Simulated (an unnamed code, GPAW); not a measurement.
# An Al chain with an N atom on top of one atom: transmission at several levels, part 2 of 2

Aim: T(E), conductance and thermopower of an Al chain with an N atom on top of one atom, and what cheaper settings cost in accuracy.

GPAW 26.7.0 and the unnamed code; GPAW LCAO, PAW setups; Landauer transmission from Green's functions with principal layers (ASE), zero bias.

So far, transmission at the Fermi level (one spin): step 4 (GPAW, dzp) 1.02; step 5 (basis szp(dzp)) 1.03.

**6. GPAW, sz: basis = "sz(dzp)"**

One function for each valence shell of the setup, as for a first survey of a large system.

run.py

```python
import json
import numpy as np
from ase import Atoms
from ase.transport.calculators import TransportCalculator
from gpaw import GPAW, FermiDirac
from gpaw.lcao.tools import get_lcao_hamiltonian
from scipy.linalg import eigh

# The junction with lead layers at both ends, along the third cell vector
device = Atoms(
    ['Al', 'Al', 'Al', 'Al', 'Al', 'Al', 'Al', 'N', 'Al', 'Al', 'Al', 'Al', 'Al', 'Al'],
    positions=[
        [4.50000, 4.50000, 1.20000],
        [4.50000, 4.50000, 3.60000],
        [4.50000, 4.50000, 6.00000],
        [4.50000, 4.50000, 8.40000],
        [4.50000, 4.50000, 10.80000],
        [4.50000, 4.50000, 13.20000],
        [4.50000, 4.50000, 15.60000],
        [6.13130, 4.50000, 15.60000],
        [4.50000, 4.50000, 18.00000],
        [4.50000, 4.50000, 20.40000],
        [4.50000, 4.50000, 22.80000],
        [4.50000, 4.50000, 25.20000],
        [4.50000, 4.50000, 27.60000],
        [4.50000, 4.50000, 30.00000]],
    cell=[[9.0, 0.0, 0.0], [0.0, 9.0, 0.0], [0.0, 0.0, 31.2]],
    pbc=True)

# One principal layer of the lead: the first 4 atoms of the device
lead = Atoms(
    ['Al', 'Al', 'Al', 'Al'],
    positions=[
        [4.50000, 4.50000, 1.20000],
        [4.50000, 4.50000, 3.60000],
        [4.50000, 4.50000, 6.00000],
        [4.50000, 4.50000, 8.40000]],
    cell=[[9.0, 0.0, 0.0], [0.0, 9.0, 0.0], [0.0, 0.0, 9.6]],
    pbc=True)

settings = dict(mode='lcao', basis='sz(dzp)', xc='PBE', h=0.18,
                occupations=FermiDirac(0.1), maxiter=250,
                mixer=dict(beta=0.1, nmaxold=8, weight=100.0),
                convergence=dict(density=0.0001))
energies = np.arange(-3, 3 + 1e-9, 0.075)
eta = 0.0001
n1, n2 = 1, 1
# k and -k transmit alike, so half of the mesh across the current serves
mesh = [(i, j) for i in range(n1) for j in range(n2) if (i, j) <= (-i % n1, -j % n2)]
weights = np.array([1 if (i, j) == (-i % n1, -j % n2) else 2 for i, j in mesh]) / (n1 * n2)

# [... helper functions left out ...]
fermi_lead = ground_state(lead, (1, 1, 12), 'lead.txt')
fermi_device = ground_state(device, (1, 1, 3), 'device.txt')
# [... loop over the mesh left out, but for ...]
        # Shift the lead onto the potential of the device's first layer
        shift = ((H[:, 0, 0] - H0[:, 0, 0]) / S0[0, 0]).real.mean()
# [...]
kT = 8.617333e-5 * 500
bias = [0.1, 0.2, 0.5, 1.0, 1.5, 2.0]
# [... integrals and printing left out ...]
```

On the command line:

```console
$ OMP_NUM_THREADS=1 OPENBLAS_NUM_THREADS=2 python run.py
```

The log of the run:

```text
basis functions: device 56, principal layer 16
Fermi level: lead -3.8293 eV, device -3.8325 eV; lead shifted by 0.0156 eV
largest coupling past the next layer 7.49e-16 eV, largest misfit of the first layer 0.059 eV
  E-E_F (eV)   T (one spin)  [channel counts left out]
    -3.000    4.9988e-01
    -2.925    4.8890e-01
    -2.850    4.7647e-01
[...]
2.925    1.8066e+00
     3.000    1.8225e+00
conductance at 500 K: 1.0898 G0 a cell; thermopower -3.799 uV/K
current from the zero-bias T(E) at 0.1 V: 8.4247 uA
current from the zero-bias T(E) at 0.2 V: 16.736 uA
current from the zero-bias T(E) at 0.5 V: 40.129 uA
current from the zero-bias T(E) at 1.0 V: 68.085 uA
current from the zero-bias T(E) at 1.5 V: 89.54 uA
current from the zero-bias T(E) at 2.0 V: 115.3 uA
```

This step gave:

| Quantity | Value |
| --- | --- |
| conductance | 1.090 G₀ |
| thermopower | -3.799 μV/K |
| largest coupling past the next principal layer | 7.49e-16 eV |
| largest misfit of the first principal layer | 0.05942 eV |
| shift that aligns the lead | 0.01561 eV |
| basis functions of the junction | 56 |
| basis functions of a principal layer | 16 |
| transmission at the Fermi level (one spin) | 1.113 |

The conductance, 1.09 G₀, lies 8.6 % above that of the dzp run.

**7. LDA in the dzp basis: xc = "LDA"**

Back in the dzp basis, the functional changes from PBE to LDA, to set the spread between functionals beside that between bases.

Changes to run.py since step 6:

```diff
@@ -40,3 +40,3 @@
 
-settings = dict(mode='lcao', basis='sz(dzp)', xc='PBE', h=0.18,
+settings = dict(mode='lcao', basis='dzp', xc='LDA', h=0.18,
                 occupations=FermiDirac(0.1), maxiter=250,
```

The log of the run:

```text
basis functions: device 182, principal layer 52
Fermi level: lead -3.2559 eV, device -3.3188 eV; lead shifted by 0.0074 eV
largest coupling past the next layer 1.33e-15 eV, largest misfit of the first layer 0.048 eV
  E-E_F (eV)   T (one spin)  [channel counts left out]
    -3.000    6.9752e-01
    -2.925    6.9382e-01
    -2.850    6.8760e-01
[...]
2.925    1.8726e+00
     3.000    1.9058e+00
conductance at 500 K: 1.007 G0 a cell; thermopower 0.2817 uV/K
current from the zero-bias T(E) at 0.1 V: 7.7871 uA
current from the zero-bias T(E) at 0.2 V: 15.487 uA
current from the zero-bias T(E) at 0.5 V: 37.48 uA
current from the zero-bias T(E) at 1.0 V: 63.014 uA
current from the zero-bias T(E) at 1.5 V: 78.476 uA
current from the zero-bias T(E) at 2.0 V: 98.237 uA
```

Numbers from this step:

* conductance: 1.007 G₀
* largest coupling past the next principal layer: 1.33e-15 eV
* largest misfit of the first principal layer: 0.04828 eV
* shift that aligns the lead: 0.007377 eV
* basis functions of the junction: 182
* basis functions of a principal layer: 52
* transmission at the Fermi level (one spin): 1.026

One spin. Transmission, zone mean against energy, zero at the Fermi level:

energy (eV), transmission, zone mean and a bar:
```
    -3.00       0.70 ###########
    -2.85       0.69 ###########
    -2.70       0.67 ###########
    -2.55       0.64 ##########
    -2.33       0.58 #########
    -2.17       0.52 ########
    -2.02       0.45 #######
    -1.88       0.36 ######
    -1.73       0.26 ####
    -1.57       0.16 ###
    -1.35       0.03 
    -1.20       0.00 
    -1.05       0.00 
    -0.90       0.00 
    -0.75       0.00 
    -0.60       0.00 
    -0.38       1.00 ################
    -0.23       0.93 ###############
    -0.07       1.01 ################
     0.00       1.03 ################
     0.07       1.01 ################
     0.23       0.91 ##############
     0.38       0.81 #############
     0.60       0.76 ############
     0.75       0.82 #############
     0.90       1.10 #################
     1.05       1.20 ###################
     1.20       1.25 ####################
     1.35       1.28 ####################
     1.57       1.31 #####################
     1.73       1.34 #####################
     1.88       1.38 ######################
     2.02       1.44 #######################
     2.17       1.50 ########################
     2.33       1.57 #########################
     2.55       1.69 ###########################
     2.70       1.76 ############################
     2.85       1.84 #############################
     3.00       1.91 ##############################
```

The conductance, 1.01 G₀, lies 0.3 % above that of the dzp run.

**8. The ladder**

The series side by side:

```
no.      run  conductance (G₀)
  1      dzp             1.004
  2      szp            0.9986
  3       sz             1.090
  4  dzp LDA             1.007
```

**9. Smearing 0.2, potential alignment off: width = 0.2 and align = false**

Smearing helps the SCF of a metal converge, but it blurs occupations at band edges near the Fermi level. Without the shift, lead and junction are matched by their Fermi levels alone.

Changes to run.py since step 7:

```diff
@@ -40,4 +40,4 @@
 
-settings = dict(mode='lcao', basis='dzp', xc='LDA', h=0.18,
-                occupations=FermiDirac(0.1), maxiter=250,
+settings = dict(mode='lcao', basis='dzp', xc='PBE', h=0.18,
+                occupations=FermiDirac(0.2), maxiter=250,
                 mixer=dict(beta=0.1, nmaxold=8, weight=100.0),
@@ -55,4 +55,4 @@
 # [... loop over the mesh left out, but for ...]
-        # Shift the lead onto the potential of the device's first layer
-        shift = ((H[:, 0, 0] - H0[:, 0, 0]) / S0[0, 0]).real.mean()
+        # Lead and device are aligned by their Fermi levels alone
+        shift = 0.0
 # [...]
```

The log of the run:

```text
basis functions: device 182, principal layer 52
Fermi level: lead -3.0840 eV, device -3.1422 eV; lead shifted by 0.0000 eV
largest coupling past the next layer 1.13e-15 eV, largest misfit of the first layer 0.031 eV
  E-E_F (eV)   T (one spin)  [channel counts left out]
    -3.000    7.2309e-01
    -2.925    7.1900e-01
    -2.850    7.1241e-01
    -2.775    7.0324e-01
    -2.700    6.9135e-01
    -2.625    6.7660e-01
    -2.550    6.5883e-01
    -2.475    6.3785e-01
    -2.400    6.1349e-01
    -2.325    5.8560e-01
    -2.250    5.5406e-01
    -2.175    5.1881e-01
    -2.100    4.7990e-01
    -2.025    4.3747e-01
    -1.950    3.9183e-01
    -1.875    3.4346e-01
[...]
2.475    1.6788e+00
     2.550    1.7192e+00
     2.625    1.7591e+00
     2.700    1.7980e+00
     2.775    1.8358e+00
     2.850    1.8721e+00
     2.925    1.9068e+00
     3.000    1.9396e+00
conductance at 500 K: 0.875 G0 a cell; thermopower 1.363 uV/K
current from the zero-bias T(E) at 0.1 V: 6.7757 uA
current from the zero-bias T(E) at 0.2 V: 13.529 uA
current from the zero-bias T(E) at 0.5 V: 33.373 uA
current from the zero-bias T(E) at 1.0 V: 57.377 uA
current from the zero-bias T(E) at 1.5 V: 72.351 uA
current from the zero-bias T(E) at 2.0 V: 91.244 uA
```

This step gave:

- conductance: 0.8750 G₀
- largest coupling past the next principal layer: 1.13e-15 eV
- largest misfit of the first principal layer: 0.03064 eV
- shift that aligns the lead: 0 eV
- transmission at the Fermi level (one spin): 0.8792

One spin. The transmission, zone mean by energy, zero at the Fermi level:

energy (eV), transmission, zone mean and a bar:
```
    -3.00       0.72 ###########
    -2.77       0.70 ###########
    -2.55       0.66 ##########
    -2.40       0.61 #########
    -2.17       0.52 ########
    -1.95       0.39 ######
    -1.73       0.24 ####
    -1.57       0.14 ##
    -1.35       0.01 
    -1.12       0.00 
    -0.90       0.00 
    -0.75       0.00 
    -0.53       0.00 
    -0.38       0.91 ##############
    -0.30       0.87 #############
    -0.07       0.88 ##############
     0.00       0.88 ##############
     0.07       0.87 #############
     0.30       0.80 ############
     0.53       0.74 ############
     0.75       0.79 ############
     0.90       1.05 ################
     1.12       1.21 ###################
     1.35       1.27 ####################
     1.57       1.31 ####################
     1.73       1.35 #####################
     1.95       1.42 ######################
     2.17       1.52 ########################
     2.40       1.64 #########################
     2.55       1.72 ###########################
     2.77       1.84 ############################
     3.00       1.94 ##############################
```

Not self-consistent under bias; the bias window is split evenly. Table of current through one cell, from the zero-bias transmission by bias:

```
bias (V)  current through one cell, from the zero-bias transmission (μA)
   0.100                                                            6.78
   0.200                                                            13.5
   0.500                                                            33.4
   1.000                                                            57.4
   1.500                                                            72.4
   2.000                                                            91.2
```

Transmission of the three most open eigenchannels against energy, zero at the Fermi level:

```
energy (eV)  channel 1  channel 2  channel 3
      -3.00      0.723    1.0e-10          0
      -2.77      0.703    1.0e-10          0
      -2.55      0.659    9.8e-11          0
      -2.40      0.613    9.7e-11          0
      -2.17      0.519    9.4e-11          0
      -1.95      0.392    9.2e-11          0
      -1.73      0.241    9.0e-11          0
      -1.57      0.139    8.8e-11          0
      -1.35    0.00713    8.5e-11          0
      -1.12    6.6e-11    6.6e-11          0
      -0.90    5.8e-11    1.7e-11          0
      -0.75    2.8e-11    2.8e-11          0
      -0.53    1.6e-10    1.1e-10    1.7e-12
      -0.30      0.802     0.0682    7.3e-11
      -0.07      0.757      0.127    6.5e-11
       0.00      0.750      0.129    6.1e-11
       0.07      0.742      0.126    5.7e-11
       0.30      0.705     0.0979    3.7e-11
       0.53      0.676     0.0675    6.1e-11
       0.75      0.745     0.0423     1.6e-9
       0.90      0.972     0.0501     0.0275
       1.12      0.958      0.247    0.00904
       1.35      0.973      0.296     5.7e-5
       1.57      0.983      0.318    0.00948
       1.73      0.988      0.328     0.0308
       1.95      0.992      0.339     0.0897
       2.17      0.995      0.347      0.179
       2.40      0.997      0.354      0.288
       2.55      0.998      0.364      0.358
       2.77      0.998      0.475      0.362
       3.00      0.999      0.574      0.366
```

The conductance, 0.875 G₀, lies 13 % below that of the dzp run.

**10. SCF mesh 1×1×1, k-points along the lead 2**

The SCF mesh sets the Fermi level of the repeated cell. The lead's own mesh along the current sets its density and potential; where the lead is aligned to the junction's end layer, a rigid shift drops out.

Changes to run.py since step 9:

```diff
@@ -41,3 +41,3 @@
 settings = dict(mode='lcao', basis='dzp', xc='PBE', h=0.18,
-                occupations=FermiDirac(0.2), maxiter=250,
+                occupations=FermiDirac(0.1), maxiter=250,
                 mixer=dict(beta=0.1, nmaxold=8, weight=100.0),
@@ -52,7 +52,7 @@
 # [... helper functions left out ...]
-fermi_lead = ground_state(lead, (1, 1, 12), 'lead.txt')
-fermi_device = ground_state(device, (1, 1, 3), 'device.txt')
+fermi_lead = ground_state(lead, (1, 1, 2), 'lead.txt')
+fermi_device = ground_state(device, (1, 1, 1), 'device.txt')
 # [... loop over the mesh left out, but for ...]
-        # Lead and device are aligned by their Fermi levels alone
-        shift = 0.0
+        # Shift the lead onto the potential of the device's first layer
+        shift = ((H[:, 0, 0] - H0[:, 0, 0]) / S0[0, 0]).real.mean()
 # [...]
```

The log of the run:

```text
basis functions: device 182, principal layer 52
Fermi level: lead -3.1375 eV, device -3.1879 eV; lead shifted by -0.0152 eV
largest coupling past the next layer 9.93e-16 eV, largest misfit of the first layer 0.051 eV
  E-E_F (eV)   T (one spin)  [channel counts left out]
    -3.000    7.1750e-01
    -2.925    7.1303e-01
    -2.850    7.0601e-01
    -2.775    6.9662e-01
    -2.700    6.8499e-01
    -2.625    6.7119e-01
    -2.550    6.5520e-01
    -2.475    6.3692e-01
    -2.400    6.1614e-01
    -2.325    5.9257e-01
    -2.250    5.6582e-01
    -2.175    5.3548e-01
    -2.100    5.0116e-01
    -2.025    4.6256e-01
    -1.950    4.1961e-01
    -1.875    3.7255e-01
[...]
2.475    1.6374e+00
     2.550    1.6760e+00
     2.625    1.7146e+00
     2.700    1.7529e+00
     2.775    1.7905e+00
     2.850    1.8274e+00
     2.925    1.8632e+00
     3.000    1.8978e+00
conductance at 500 K: 1.0206 G0 a cell; thermopower 0.8576 uV/K
current from the zero-bias T(E) at 0.1 V: 7.8957 uA
current from the zero-bias T(E) at 0.2 V: 15.723 uA
current from the zero-bias T(E) at 0.5 V: 38.167 uA
current from the zero-bias T(E) at 1.0 V: 63.446 uA
current from the zero-bias T(E) at 1.5 V: 78.076 uA
current from the zero-bias T(E) at 2.0 V: 95.398 uA
```

The run finished with changed settings (scf_mesh = [1, 1, 1] and lead_nz = 2); it serves as a test.

Side by side:

```
                                           quantity   this run  sound run  difference
                                   conductance (G₀)     1.0206     1.0037      0.0168
largest coupling past the next principal layer (eV)  9.930e-16  1.196e-15    -2.0e-16
   largest misfit of the first principal layer (eV)   0.051463   0.049410     0.00205
                    shift that aligns the lead (eV)  -0.015214  0.0061541     -0.0214
         transmission at the Fermi level (one spin)     1.0337     1.0213      0.0124
```

**11. Results**

- conductance: 1.00 G₀
- transmission at the Fermi level, mean of the spins: 1.02
- thermopower: about 0 (under 1.5 μV/K)

In the dzp basis the junction conducts 1.00 G₀ at 500 K, with T = 1.02 a spin at the Fermi level; the sz basis reaches that conductance within 10 %. At the Fermi level two eigenchannels carry the current (0.85 and 0.17). The geometry was built from estimated bond lengths and not relaxed, so the numbers describe this model structure. An evenly spaced straight chain is an idealisation: free chains tend to dimerise, zigzag or, where a band edge lies near the Fermi level, turn magnetic. The currents use the zero-bias T(E) throughout, which holds only while the bias is small against the distance to the nearest feature. The energy step is wider than the thermal energy, so the conductance and thermopower rest on interpolation of T(E).

[Logs are printed without paths, hosts, clocks, repeated set-up lines and the standing remarks that a program may print on its own settings, such as how far it seeks lower states.]

[Hosts, paths, dates, database ids (printed as entryN), source tags and the programs' standing remarks are cut or masked in the printed files.]
